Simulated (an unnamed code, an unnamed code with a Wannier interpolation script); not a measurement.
An input for the unnamed code (GeS (puckered monolayer (GeS type))):

```yaml
crystal:
  lattice:
    - [3.9682029594, 0.0, 0.0]
    - [0.0, 3.7060340689, 0.0]
    - [0.0, 0.0, 28.0]
  atoms:
    - { symbol: Ge, position: [0.0913370232, 0.0, 0.5428536711] }
    - { symbol: S, position: [0.5086629768, 0.5, 0.54079276] }
    - { symbol: Ge, position: [0.5913370232, 0.5, 0.4571463289] }
    - { symbol: S, position: [0.0086629768, 0.0, 0.45920724] }
  periodic: [true, true, false]
kpoints:
  mp_grid: { grid: [10, 12, 1] }
hamiltonian:
  xc: lda
scf:
  occupations: { method: fixed }
  n_extra_bands: 201
output:
  wannier:
    kmesh: [10, 12, 1]
    projections:
      - { species: Ge, l: s, shell: 4 }
      - { species: Ge, l: p, shell: 4 }
      - { species: S, l: p, shell: 3 }
    minimise: true
    write_hr: true
    seedname: w
    conv_tol: 1.0e-07
    max_iter: 4000
    disentanglement:
      window: [-13.79, 2.99]
      frozen_window: [-13.79, -1.61]
      conv_tol: 1.0e-08
```

```sh
dft run input.yaml --threads 3 --pin off --max-ram 92160MiB --backend cuda --events-out ev --progress --plain --runs-dir out --devices 1 --max-vram 13GiB  # rebuilt from the run's record
```

How long will it take on 1 × NVIDIA H100 80GB HBM3 (shared by 6 runs) with 3 threads of AMD EPYC 7R13 (Zen 3), shared host, and how much memory?

It took 33 s; on shared hardware allow 16 s to 65 s. Peak host memory was 1.5 GiB.

[Paths, hosts, dates, memory and timing lines, banners, echoed tables and standing remarks are left out of the program output.]

[Logs are printed without paths, hosts, clocks, repeated set-up lines and the standing remarks that a program may print on its own settings, such as how far it seeks lower states.]

[Runs of the session that timed out or met a known fault of the program may be left out.]

[Hosts, paths, dates, database ids (printed as entryN), source tags and the programs' standing remarks are cut or masked in the printed files.]
